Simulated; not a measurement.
# Calculated records

**The perfect Al wire along [100], 9 atoms a period**

The cell holds 9 atoms: 9 Al. Cell: a = 10.840 Å, b = 10.840 Å, c = 3.836 Å, α = 90.0°, β = 90.0°, γ = 90.0°. Vacuum lies along a and b. The structure's axis is c.

```yaml
method: DFT PBE, plane waves, PAW; relaxation of a wire's period; PAW set soft_1 (and 1 further level or step)
program: unnamed code
settings_of_one_run: cutoff 420 eV, 1×1×20 k-mesh, Fermi-Dirac occupations, smearing width 0.05 eV, PAW set soft 1
cost: 2 runs, 16 s in all on 4 threads of Arm Neoverse V2, shared host (the runs of this entry)
notes: Values taken over the cell’s volume include its vacuum.
cell_length_pbe: 3.836 Å
ballistic_conductance_by_band_crossings_a_lower_bound_pbe: 7 G₀
```

Under PBE the cell's length is 3.84 Å, and the bands cross the Fermi level 7 times between Γ and Z, which gives a perfect wire at least 7 G₀ (opposite crossings within one step of the path cancel in such a count).

[Logs are printed without paths, hosts, clocks, repeated set-up lines and the standing remarks that a program may print on its own settings, such as how far it seeks lower states.]

[Hosts, paths, dates, database ids (printed as entryN), source tags and the programs' standing remarks are cut or masked in the printed files.]
